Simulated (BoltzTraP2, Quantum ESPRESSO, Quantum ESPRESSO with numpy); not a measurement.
**YSb (invented, zincblende type): band edges, effective masses and transport**

Aim: where do the bands of YSb (invented, zincblende type) have their extrema, how heavy are electrons and holes, and what Seebeck coefficient follows?

Calculated with Quantum ESPRESSO 7.5; DFT PBE, scalar-relativistic, plane waves, SSSP efficiency pseudopotentials.

Most raw output is cut from this account.

### Step 1. The structure

It takes space group F-43m (No. 216, cubic). The conventional cell has a = 7.667 Å, b = 7.667 Å, c = 7.667 Å, α = 90.00°, β = 90.00°, γ = 90.00°. Nearest to Y lie 4 Sb at 3.32 Å. Nearest to Sb lie 4 Y at 3.32 Å. Farther neighbours are not listed.

### Step 2. A first look on a coarse mesh

A cheap first run: it tells metal from semiconductor and sets the mesh and the occupations of what follows.

Contents of probe.in:

```
&CONTROL
  calculation = 'scf'
  prefix      = 'x'
  outdir      = './tmp'
  pseudo_dir  = './pseudo'
  tprnfor     = .true.
  tstress     = .true.
  verbosity   = 'high'
/
&SYSTEM
  ibrav       = 0
  nat         = 2
  ntyp        = 2
  ecutwfc     = 45.0
  ecutrho     = 360.0
  occupations = 'smearing'
  smearing    = 'gaussian'
  degauss     = 0.01
/
&ELECTRONS
  conv_thr         = 1.0d-07
  mixing_beta      = 0.7
  electron_maxstep = 100
/
ATOMIC_SPECIES
 Y      88.9058  Y.upf
 Sb    121.7600  Sb.upf
CELL_PARAMETERS angstrom
     0.000000000    3.833610000    3.833610000
     3.833610000    0.000000000    3.833610000
     3.833610000    3.833610000    0.000000000
ATOMIC_POSITIONS crystal
 Y      0.000000000   0.000000000   0.000000000
 Sb     0.250000000   0.250000000   0.250000000
K_POINTS automatic
 4 4 4 0 0 0
```

The run is started by

```bash
OMP_NUM_THREADS=1 mpirun -n 4 pw.x -nk 4 -in probe.in > probe.out
```

Run time: 9.2 s. Hardware: 4 MPI ranks of Arm Neoverse V1, shared host; peak memory 0.15 GiB; 36 s of CPU time.

A gap read on the k-mesh alone can miss the band edges.

This step gave:

| Item | Value |
| --- | --- |
| free energy | -3707.4553 eV |
| energy per atom | -1853.7277 eV |
| volume per atom | 56.34 Å³ |
| pressure | -6.191 GPa |
| gap on the ground-state mesh | 1.600 eV |

The cell starts stretched (-6.2 GPa), and the mesh shows a gap of 1.60 eV.

### Step 3. Relaxing the structure

Band edges move by tens of meV for each per cent of volume, so cell and ions are relaxed before anything is read from the bands.

Contents of relax.in:

```
&CONTROL
  calculation   = 'vc-relax'
  prefix        = 'x'
  outdir        = './tmp'
  pseudo_dir    = './pseudo'
  tprnfor       = .true.
  tstress       = .true.
  forc_conv_thr = 2.0d-05
  etot_conv_thr = 1.0d-07
  nstep         = 40
/
&SYSTEM
  ibrav       = 0
  nat         = 2
  ntyp        = 2
  ecutwfc     = 45.0
  ecutrho     = 360.0
  occupations = 'fixed'
  nbnd        = 15
/
&ELECTRONS
  conv_thr         = 1.0d-11
  mixing_beta      = 0.7
  electron_maxstep = 100
/
&IONS
/
&CELL
  press_conv_thr = 0.1
/
ATOMIC_SPECIES
 Y      88.9058  Y.upf
 Sb    121.7600  Sb.upf
CELL_PARAMETERS angstrom
     0.000000000    3.833610000    3.833610000
     3.833610000    0.000000000    3.833610000
     3.833610000    3.833610000    0.000000000
ATOMIC_POSITIONS crystal
 Y      0.000000000   0.000000000   0.000000000
 Sb     0.250000000   0.250000000   0.250000000
K_POINTS automatic
 6 6 6 0 0 0
```

The run is started by

```bash
OMP_NUM_THREADS=1 mpirun -n 4 pw.x -nk 4 -in relax.in > relax.out
```

Elapsed: 1.9 min, on 4 MPI ranks; peak memory 0.16 GiB; 7.5 min of CPU time.

The steps of the relaxation:

```tsv
step	energy less that of the first step (eV)	largest force (eV/Å)	volume (Å³)
1	0.0000	0.0000	112.68
2	-0.1340	0.0000	109.15
3	-0.3157	0.0000	103.99
4	-0.5353	0.0000	96.56
5	-0.7074	0.0000	86.09
6	-0.7134	0.0000	83.43
7	-0.7138	0.0000	83.93
8	-0.7138	0.0000	83.91
9	-0.7041	0.0000	83.91
```

```tsv
conventional cell, symmetrised	before	after	change
a (Å)	7.667	6.950	-9.4 %
b (Å)	7.667	6.950	-9.4 %
c (Å)	7.667	6.950	-9.4 %
volume (Å³/atom)	56.34	41.95	-25.5 %
```

Final coordinates:

```
Y Sb
1.0
     0.00000    3.47477    3.47477
     3.47477    0.00000    3.47477
     3.47477    3.47477    0.00000
Y Sb
1 1
Direct
  0.00000 0.00000 0.00000
  0.25000 0.25000 0.25000
```

Numbers from this step:

| Item | Value |
| --- | --- |
| free energy | -3708.1611 eV |
| energy per atom | -1854.0805 eV |
| volume per atom | 41.95 Å³ |
| pressure | -0.1170 GPa |
| gap on the ground-state mesh | 1.469 eV |

The cell shrank by 25.5 % in volume.

### Step 4. Ground state

The self-consistent density of the unstrained cell, on which its band runs build.

Contents of scf.in:

```
&CONTROL
  calculation = 'scf'
  prefix      = 'x'
  outdir      = './tmp'
  pseudo_dir  = './pseudo'
  tprnfor     = .true.
  tstress     = .true.
/
&SYSTEM
  ibrav       = 0
  nat         = 2
  ntyp        = 2
  ecutwfc     = 45.0
  ecutrho     = 360.0
  occupations = 'fixed'
  nbnd        = 15
/
&ELECTRONS
  conv_thr         = 1.0d-12
  mixing_beta      = 0.7
  electron_maxstep = 100
/
ATOMIC_SPECIES
 Y      88.9058  Y.upf
 Sb    121.7600  Sb.upf
CELL_PARAMETERS angstrom
     0.000000000    3.474765682    3.474765682
     3.474765682    0.000000000    3.474765682
     3.474765682    3.474765682    0.000000000
ATOMIC_POSITIONS crystal
 Y      0.000000000   0.000000000   0.000000000
 Sb     0.250000000   0.250000000   0.250000000
K_POINTS automatic
 6 6 6 0 0 0
```

The run is started by

```bash
OMP_NUM_THREADS=1 mpirun -n 4 pw.x -nk 4 -in scf.in > scf.out
```

Elapsed: 12 s, on 4 MPI ranks; peak memory 0.13 GiB.

At this level the gap is 1.47 eV on the k-mesh of the self-consistent run, which can miss the band edges.

### Step 5. Bands over the whole zone

A mesh of 16×16×16 points at fixed density shows where the extrema lie and feeds the interpolation.

Contents of nscf.in:

```
&CONTROL
  verbosity = 'high'
  calculation = 'nscf'
  prefix      = 'x'
  outdir      = './tmp'
  pseudo_dir  = './pseudo'
/
&SYSTEM
  nbnd = 21
  ibrav       = 0
  nat         = 2
  ntyp        = 2
  ecutwfc     = 45.0
  ecutrho     = 360.0
  occupations = 'fixed'
/
&ELECTRONS
  diago_full_acc = .true.
  diago_thr_init = 1.0d-9
  conv_thr         = 1.0d-12
  mixing_beta      = 0.7
  electron_maxstep = 100
/
ATOMIC_SPECIES
 Y      88.9058  Y.upf
 Sb    121.7600  Sb.upf
CELL_PARAMETERS angstrom
     0.000000000    3.474765682    3.474765682
     3.474765682    0.000000000    3.474765682
     3.474765682    3.474765682    0.000000000
ATOMIC_POSITIONS crystal
 Y      0.000000000   0.000000000   0.000000000
 Sb     0.250000000   0.250000000   0.250000000
K_POINTS automatic
 16 16 16 0 0 0
```

The run is started by

```bash
OMP_NUM_THREADS=1 mpirun -n 4 pw.x -nk 4 -in nscf.in > nscf.out
```

Elapsed: 20 s, on 4 MPI ranks; peak memory 0.11 GiB; 80 s of CPU time.

Numbers from this step:

- gap on the band mesh: 1.468 eV

### Step 6. Bands along a path

Eigenvalues along a path through the zone show the dispersion between the points of the mesh.

A path through the symmetry points, for the eye.

bands.in, as its differences from nscf.in of step 5:

```diff
@@ -2,3 +2,3 @@
   verbosity = 'high'
-  calculation = 'nscf'
+  calculation = 'bands'
   prefix      = 'x'
@@ -33,3 +33,12 @@
  Sb     0.250000000   0.250000000   0.250000000
-K_POINTS automatic
- 16 16 16 0 0 0
+K_POINTS crystal
+ 50
+   0.000000000  0.000000000  0.000000000 1
+  -0.062500000 -0.062500000  0.000000000 1
+  -0.125000000 -0.125000000  0.000000000 1
+  -0.187500000 -0.187500000  0.000000000 1
+  -0.250000000 -0.250000000  0.000000000 1
+  -0.312500000 -0.312500000  0.000000000 1
+  -0.375000000 -0.375000000  0.000000000 1
+  -0.437500000 -0.437500000  0.000000000 1
+      [... 42 more points cut here ...]
```

The run is started by

```bash
OMP_NUM_THREADS=1 mpirun -n 4 pw.x -nk 4 -in bands.in > bands.out
```

Run time: 7.9 s. Hardware: 4 MPI ranks; peak memory 0.11 GiB.

Electronic bands along the path, in eV, zero at the Fermi or highest occupied level of the dense run; v1 is the highest filled band, c1 the lowest empty one:

```tsv
point	v3	v2	v1	c1	c2	c3	c4
Γ	-0.51	-0.51	-0.51	2.75	2.75	2.81	6.14
halfway	-1.37	-0.31	-0.31	1.97	3.03	4.51	4.67
X	-1.82	0.00	0.00	1.47	2.65	3.35	3.51
halfway	-1.73	-0.22	-0.02	1.50	2.69	3.17	3.73
U	-1.47	-0.67	-0.07	1.65	2.87	2.91	3.99
jump to K	-1.47	-0.67	-0.07	1.65	2.87	2.91	3.99
halfway	-1.30	-0.52	-0.31	2.42	2.89	3.56	4.54
Γ	-0.51	-0.51	-0.51	2.75	2.75	2.81	6.14
halfway	-1.23	-0.39	-0.39	2.66	2.66	3.96	4.42
L	-1.67	-0.29	-0.29	2.79	2.99	2.99	4.34
halfway	-1.42	-0.72	-0.18	2.12	2.78	3.03	4.21
W	-1.13	-1.06	-0.08	1.55	2.67	3.18	3.72
halfway	-1.63	-0.39	-0.04	1.51	2.66	3.21	3.61
X	-1.82	0.00	0.00	1.47	2.65	3.35	3.51
```

On this path the gap is direct, 1.47 eV, with the valence top at X and the conduction bottom at X.

### Step 7. Curvature at the band edges

Central differences along 13 directions give the curvature at each extremum. Two step lengths are used, which the caption names.

Edit bands.in of step 6 so:

```diff
@@ -34,11 +34,11 @@
 K_POINTS crystal
- 50
-   0.000000000  0.000000000  0.000000000 1
-  -0.062500000 -0.062500000  0.000000000 1
-  -0.125000000 -0.125000000  0.000000000 1
-  -0.187500000 -0.187500000  0.000000000 1
-  -0.250000000 -0.250000000  0.000000000 1
-  -0.312500000 -0.312500000  0.000000000 1
-  -0.375000000 -0.375000000  0.000000000 1
-  -0.437500000 -0.437500000  0.000000000 1
-      [... 42 more points cut here ...]
+ 106
+   0.000000000 -0.500000000 -0.500000000 1
+   0.000000000 -0.477878955 -0.477878955 1
+   0.022121045 -0.500000000 -0.477878955 1
+   0.022121045 -0.477878955 -0.500000000 1
+   0.015641941 -0.484358059 -0.468716118 1
+  -0.015641941 -0.484358059 -0.500000000 1
+   0.015641941 -0.468716118 -0.484358059 1
+  -0.015641941 -0.500000000 -0.484358059 1
+      [... 98 more points cut here ...]
```

It took 16 s on 4 MPI ranks; peak memory 0.11 GiB; 63 s of CPU time.

This step gave:

- gap: 1.468 eV
- least direct gap at the extrema: 1.468 eV

Principal masses from central differences at 0.008 and 0.03 1/Å; none where several bands meet, where no mass tensor could be fitted or where the gap at the point is too small for a parabola; 0.04 and 0.08 1/Å away from Γ, where the plane-wave count jumps with k. Band extrema:

```tsv
band	point	k1	k2	k3	valleys in the zone	degeneracy	E - E_VBM (eV)	direct gap there (eV)	m1 (m_e)	m2 (m_e)	m3 (m_e)	DOS mass of one valley (m_e)	conductivity mass (m_e)	non-parabolicity (1/eV)
conduction	X	0	-0.5	-0.5	3	1	1.468	1.468	2.14	3.59	3.59	3.02	2.93	-
valence	X	0	-0.5	-0.5	3	2	0	1.468	-	-	-	-	-	-
```

Cartesian directions of the cell. Directional masses, by row:

```tsv
band	point	branch from the edge	offset from the edge (eV)	m along 100 (m_e)	m along 010 (m_e)	m along 001 (m_e)	m along 110 (m_e)	m along 101 (m_e)	m along 011 (m_e)	m along 111 (m_e)
conduction	X	1	0	2.23	3.71	3.71	2.65	2.65	3.63	2.88
valence	X	1	0	1.62	3.87	3.87	2.29	2.29	4.56	2.84
valence	X	2	0	1.62	0.419	0.419	0.665	0.665	0.412	0.548
```

Band alignment, in eV, zero at the valence-band maximum:

```tsv
	energy (eV)
conduction X	1.47
valence X	0.00
valence X	0.00
```

The refined gap is 1.468 eV, within a few meV of the value on the ground-state mesh. Spin–orbit coupling is left out, and with these heavy atoms it can move the edges and change the masses.

### Step 8. Transport from the interpolated bands

The bands are interpolated by star functions and summed on a fine mesh. With rigid bands and one relaxation time τ, the Seebeck coefficient is free of τ and the conductivities scale with it.

This step: DFT PBE, scalar-relativistic, plane waves, SSSP efficiency pseudopotentials (Quantum ESPRESSO with numpy post-processing).

This step gave:

```
hole density-of-states mass at 300 K     : 8.49 m_e, all valleys
electron density-of-states mass at 300 K : 5.04 m_e, all valleys; rough where light
gap used                                 : 1.468 eV
```

Rigid bands, constant relaxation time; rows that the mesh does not resolve are left out; x, y and z agree. Transport, by row, the first 40 of 48 rows:

```tsv
T (K)	doping (cm^-3, + holes)	mu - E_VBM (eV)	S x (uV/K)	sigma/tau x (1/(Ω m s))	kappa_e/tau x (W/(m K s))	S² sigma/tau x (W/(m K² s))	R_H, B along z (cm³/C)	Lorenz number (1e-8 V²/K²)	conductivity mass (m_e)	minority/majority carriers	mean S with tau ~ 1/DOS (uV/K)
300	-1.00e21	1.536	-128.7	1.95e19	1.11e14	3.22e11	-0.00416	1.91	1.45	9.90e-27	-118.7
300	-3.00e20	1.48	-224.1	5.35e18	3.02e13	2.69e11	-0.0148	1.88	1.58	2.80e-25	-198.4
300	-1.00e20	1.445	-315.9	1.72e18	9.66e12	1.72e11	-0.0455	1.87	1.64	3.30e-24	-285.6
300	-3.00e19	1.411	-418.7	5.10e17	2.85e12	8.94e10	-0.153	1.86	1.66	4.00e-23	-386.7
300	-1.00e19	1.382	-513	1.69e17	9.45e11	4.46e10	-0.461	1.86	1.66	3.70e-22	-480.6
300	-3.00e18	1.351	-616.7	5.07e16	2.83e11	1.93e10	-1.54	1.86	1.67	4.20e-21	-584.1
300	-1.00e18	1.323	-711.3	1.69e16	9.43e10	8.55e9	-4.61	1.86	1.67	3.80e-20	-678.7
300	-1.00e17	1.263	-909.7	1.69e15	9.43e9	1.40e9	-46.1	1.86	1.67	3.80e-18	-877.1
300	1.00e17	0.2258	961.6	9.60e14	4.77e9	8.88e8	117	1.66	2.93	3.80e-18	895.7
300	1.00e18	0.1662	763.2	9.60e15	4.77e10	5.59e9	11.7	1.66	2.94	3.80e-20	697.3
300	3.00e18	0.1378	668.5	2.88e16	1.43e11	1.29e10	3.9	1.66	2.94	4.20e-21	602.7
300	1.00e19	0.1066	564.9	9.59e16	4.77e11	3.06e10	1.17	1.66	2.94	3.80e-22	499.1
300	3.00e19	0.0779	470.6	2.87e17	1.43e12	6.36e10	0.39	1.66	2.94	4.10e-23	405
300	1.00e20	0.046	368.2	9.50e17	4.75e12	1.29e11	0.118	1.67	2.97	3.60e-24	303.1
300	3.00e20	0.0152	277	2.79e18	1.41e13	2.14e11	0.0395	1.68	3.03	3.70e-25	213.6
300	1.00e21	-0.0235	183.9	8.71e18	4.50e13	2.95e11	0.0122	1.72	3.24	2.50e-26	127.5
600	-1.00e21	1.514	-180.7	2.01e19	1.92e14	6.56e11	-0.00385	1.59	1.4	3.90e-13	-179.7
600	-3.00e20	1.431	-284.8	5.84e18	5.38e13	4.74e11	-0.0133	1.54	1.45	6.50e-12	-277.5
600	-1.00e20	1.369	-379.5	1.93e18	1.76e13	2.77e11	-0.0405	1.52	1.46	6.50e-11	-370
600	-3.00e19	1.305	-483.3	5.76e17	5.24e12	1.34e11	-0.136	1.52	1.47	7.50e-10	-473
600	-1.00e19	1.247	-578	1.92e17	1.74e12	6.40e10	-0.407	1.52	1.47	6.80e-9	-567.4
600	-3.00e18	1.185	-681.7	5.74e16	5.23e11	2.67e10	-1.36	1.52	1.47	7.60e-8	-671.1
600	-1.00e18	1.128	-776.4	1.92e16	1.74e11	1.15e10	-4.08	1.52	1.47	6.80e-7	-765.7
600	-1.00e17	1.009	-974.8	1.92e15	1.77e10	1.82e9	-40.7	1.54	1.47	6.80e-5	-964.1
600	1.00e17	0.5131	1045	7.33e14	6.60e9	8.00e8	140	1.5	3.85	6.80e-5	1003
600	1.00e18	0.394	846.7	7.32e15	5.97e10	5.25e9	14.1	1.36	3.85	6.80e-7	806.1
600	3.00e18	0.3372	752	2.20e16	1.79e11	1.24e10	4.69	1.36	3.85	7.60e-8	711.5
600	1.00e19	0.2749	648.3	7.32e16	5.96e11	3.08e10	1.41	1.36	3.85	6.80e-9	607.8
600	3.00e19	0.2179	553.7	2.20e17	1.79e12	6.73e10	0.469	1.36	3.85	7.60e-10	513.4
600	1.00e20	0.1551	450.2	7.29e17	5.95e12	1.48e11	0.141	1.36	3.86	6.70e-11	410.4
600	3.00e20	0.0968	356.3	2.17e18	1.78e13	2.75e11	0.0473	1.37	3.9	7.30e-12	317.8
600	1.00e21	0.0292	254.9	7.01e18	5.88e13	4.56e11	0.0145	1.4	4.02	5.90e-13	221.2
900	-1.00e21	1.481	-208.8	2.02e19	2.59e14	8.79e11	-0.00357	1.43	1.4	1.90e-8	-211.3
900	-3.00e20	1.368	-313.9	5.98e18	7.40e13	5.89e11	-0.0123	1.38	1.41	2.70e-7	-313.9
900	-1.00e20	1.278	-409	1.98e18	2.43e13	3.32e11	-0.0372	1.36	1.42	2.60e-6	-408.1
900	-3.00e19	1.183	-512.9	5.94e17	7.28e12	1.56e11	-0.124	1.36	1.42	3.00e-5	-511.7
900	-1.00e19	1.097	-607.5	1.98e17	2.48e12	7.31e10	-0.373	1.39	1.42	2.70e-4	-606.2
900	-3.00e18	1.004	-709.2	5.96e16	9.32e11	3.00e10	-1.24	1.74	1.42	0.003	-709.2
900	-1.00e18	0.9202	-787.6	2.05e16	8.46e11	1.27e10	-3.54	4.59	1.41	0.026	-797.6
900	-1.00e17	0.8016	-638.4	5.17e15	2.42e12	2.11e9	-9.31	52.1	-	0.55	-836.7
```

Mean of the diagonal. Seebeck coefficient against p-type doping:

```tsv
p-type doping (cm^-3)	300 K (μV/K)	600 K (μV/K)	900 K (μV/K)
1.0e17	962	1045	-256
1.0e18	763	847	734
3.0e18	668	752	774
1.0e19	565	648	688
3.0e19	471	554	594
1.0e20	368	450	491
3.0e20	277	356	397
1.0e21	184	255	294
```

(Continued in part 2 of 2.)

[Launcher and loader lines and one remark on files are left out of these logs.]

[Logs are printed without paths, hosts, clocks, repeated set-up lines and the standing remarks that a program may print on its own settings, such as how far it seeks lower states.]

[Hosts, paths, dates, database ids (printed as entryN), source tags and the programs' standing remarks are cut or masked in the printed files.]
